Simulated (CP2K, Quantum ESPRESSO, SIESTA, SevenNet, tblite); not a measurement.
**How strongly do the parts of twisted h-SiC/h-AlN monolayer on bilayer, 27.80° (78 atoms) bind? Programs compared**

Aim: the interaction energy between the parts of twisted h-SiC/h-AlN monolayer on bilayer, 27.80° (78 atoms) at a plane-wave level, and what other programs and methods make of it.

The results are calculated values.

### Step 1. The structure

The cell holds 78 atoms (26 Si, 26 C, 13 Al and 13 N), with edges of 11.23, 11.23 and 18.58 Å. Recipe: h-SiC (a = 3.1 Å) under h-AlN (a = 3.13 Å), monolayer on bilayer, commensurate cell of 13 unit cells a layer, twist 27.80 deg, both strained to the mean lattice constant; facing planes 3.19, 3.39 Å apart; 12 Å of vacuum; layers as built, displaced by a Gaussian of 0.01 Å. Regions: layer 1, 26 atoms; layer 2, 26 atoms; layer 3, 26 atoms.

### Step 2. The reference input

Quantum ESPRESSO 7.5: Kohn-Sham DFT, PBE+D3(BJ), SSSP efficiency 1.3.0 pseudopotentials, plane waves. Its input, pw.in, for the unchanged cell:

```
&control
  calculation = 'scf'
  pseudo_dir = './pseudo'
  outdir = './tmp'
  disk_io = 'none'
  tprnfor = .true.
/
&system
  ibrav = 0
  nat = 78
  ntyp = 4
  ecutwfc = 60
  ecutrho = 480
  nosym = .true.
  occupations = 'smearing'
  smearing = 'fd'
  degauss = 0.003675
  vdw_corr = 'dft-d3'
  dftd3_version = 4
  dftd3_threebody = .false.
/
&electrons
  conv_thr = 3.9e-07
  electron_maxstep = 100
  mixing_beta = 0.4
  mixing_mode = 'local-TF'
  diagonalization = 'david'
/
ATOMIC_SPECIES
Si 28.085 Si.upf
C 12.011 C.upf
Al 26.982 Al.upf
N 14.007 N.upf
CELL_PARAMETERS angstrom
11.23130 0.00000 0.00000
-5.61565 9.72659 0.00000
0.00000 0.00000 18.58000
ATOMIC_POSITIONS crystal
Si 0.12921 0.17975 0.32384
C 0.17854 0.05094 0.32337
Si 0.20581 0.48788 0.32338
C 0.25726 0.35848 0.32316
[... 72 atom lines left out ...]
Al 0.89894 0.63945 0.67646
N 0.94972 0.82048 0.67730
K_POINTS gamma
```

```console
$ OMP_NUM_THREADS=1 mpirun -np 4 pw.x -in pw.in > output.txt
```

Wall time 3.4 min (4 MPI ranks of AMD EPYC 9B45 (Zen 5), shared host); peak memory 6.6 GiB; 14 min of CPU time.

It converged with an r.m.s. force component of 0.32 eV/Å.

### Step 3. Levels of theory

Every level solves the same cells as single points, and levels with atom-centred bases add cells with ghost atoms. CPU time is summed over a level's finished runs, on a host shared with the other runs, so it is rough; the force column is the median over cells of the r.m.s. difference of force components from the reference.

```
                        level                       basis or training data  k-points  runs finished  CPU time  peak memory (GiB)  force difference (meV/Å)
               QE, PBE+D3(BJ)      plane waves, SSSP efficiency, 60/480 Ry         Γ         3 of 3    28 min                6.6                 reference
 CP2K double zeta, PBE+D3(BJ)   DZVP-MOLOPT-SR, GTH-PBE potentials, 600 Ry         Γ         5 of 5         -                  -                        11
CP2K double zeta, BLYP+D3(BJ)  DZVP-MOLOPT-SR, GTH-BLYP potentials, 600 Ry         Γ         5 of 5         -                  -                        44
        CP2K double zeta, PBE   DZVP-MOLOPT-SR, GTH-PBE potentials, 600 Ry         Γ         5 of 5         -                  -                        39
                      QE, PBE      plane waves, SSSP efficiency, 60/480 Ry         Γ         3 of 3    28 min                6.6                        35
              tblite GFN1-xTB   tight binding with its own dispersion term         Γ         3 of 3         -                  -                       122
                   SevenNet 0           trained on PBE(+U) plane-wave data         -         3 of 3         -                  -                       163
                SevenNet l3i5           trained on PBE(+U) plane-wave data         -         3 of 3         -                  -                        32
```

The reference's own r.m.s. force component runs from 324 to 332 meV/Å over these cells.

### Step 4. Interaction energy

Whole cell less its two parts, each frozen at its place in the whole and solved in the same cell at the same level, so that each level's energy zero cancels. The face is 109.2 Å²; the nearest atoms of the two parts stand 3.41 Å apart. Counterpoise: each part solved again with the other's basis functions left in place, without its atoms.

```
                        level  interaction (eV)  per area (meV/Å²)  with counterpoise (meV/Å²)  pairwise dispersion term (meV/Å²)  the rest (meV/Å²)  net force on the upper part, outwards (eV/Å)
               QE, PBE+D3(BJ)            -2.743              -25.1                           -                              -26.3                1.2                                         -0.26
 CP2K double zeta, PBE+D3(BJ)            -2.836              -26.0                       -24.3                              -26.2                0.2                                         -0.21
CP2K double zeta, BLYP+D3(BJ)            -4.167              -38.1                       -36.8                              -52.8               14.7                                         -0.34
        CP2K double zeta, PBE             0.027                0.2                         1.9                                  -                  -                                          1.49
                      QE, PBE             0.129                1.2                           -                                  -                  -                                          1.44
              tblite GFN1-xTB             1.213               11.1                           -                                  -                  -                                          0.49
                   SevenNet 0            -1.354              -12.4                           -                                  -                  -                                         -1.72
                SevenNet l3i5            -0.449               -4.1                           -                                  -                  -                                         -0.52
```

The rest is the uncorrected interaction less the dispersion term. Worked for the reference: -21143.4321 eV for the whole, less -10557.5792 and -10583.1102 eV for the parts, leaves -2.7427 eV; over 109.2 Å² that is -25.1 meV/Å², or -0.40 J/m².

### Step 5. Gaps

Highest filled to lowest empty Kohn-Sham level on the runs' k-points, in eV; a dash marks partly filled levels or a spacing under 0.15 eV.

```csv
level,whole,lower part,upper part
"QE, PBE+D3(BJ)",2.07,2.44,3.09
"CP2K double zeta, PBE+D3(BJ)",2.02,2.42,3.49
"CP2K double zeta, BLYP+D3(BJ)",2.09,2.44,3.47
"CP2K double zeta, PBE",2.02,2.42,3.49
"QE, PBE",2.07,2.44,3.09
```

### Step 6. What came out

With plane waves (PBE+D3(BJ)) the parts bind by 25.1 meV/Å² at this geometry: the dispersion term gives -26.3 and the rest 1.2 meV/Å². The reference's net force on the upper part is 0.26 eV/Å towards the lower one, so its minimum lies at another spacing. CP2K double zeta, PBE+D3(BJ) gives -26.0 meV/Å²; counterpoise takes 1.7 off the binding and leaves -24.3, both within 1 meV/Å² of the reference.

CP2K double zeta, PBE+D3(BJ) shares the reference's dispersion term within 1 meV/Å², so agreement with it tests only the rest. The net force on the upper part has the other sign in CP2K double zeta, PBE, QE, PBE and tblite GFN1-xTB. QE, PBE gives 1.2 meV/Å², which is the reference less its dispersion term, as it must be. Other functionals: CP2K double zeta, BLYP+D3(BJ) -38.1 (-36.8 with counterpoise) and CP2K double zeta, PBE 0.2 (1.9 with counterpoise) meV/Å², to be set against -26.0 (-24.3 with counterpoise) for PBE+D3(BJ) in the same program and basis. The learned potentials give -12.4 (SevenNet 0) and -4.1 (SevenNet l3i5) meV/Å². They carry no dispersion term, so the fair yardstick is the reference without it, 1.2 meV/Å². SevenNet 0 lies over 10 meV/Å² from it. tblite GFN1-xTB gives 11.1 meV/Å², the wrong sign. The gap of the whole cell runs from 2.02 to 2.09 eV over the DFT levels.

Caveats: The parts are frozen, so their deformation isn't counted. Without counterpoise, atom-centred bases tend to overbind, since each part borrows the other's functions; counterpoise can overcorrect a small basis. The parts also feel their periodic images across the vacuum, and no dipole correction is made. No level relaxed the geometry, so these aren't equilibrium binding energies. The reference samples only Γ, in a cell whose shortest periodic width is 10 Å. The reference isn't exact: its cutoffs and mesh weren't converged further here. The learned potentials mimic data converged in k, so the sampling error of the reference's coarse mesh counts against them here, while programs on the same mesh share it. Where levels are smeared, the DFT runs use Fermi–Dirac occupations at 580 K (0.05 eV), and energies are free energies.

[Logs are printed without paths, hosts, clocks, repeated set-up lines and the standing remarks that a program may print on its own settings, such as how far it seeks lower states.]

[Hosts, paths, dates, database ids (printed as entryN), source tags and the programs' standing remarks are cut or masked in the printed files.]
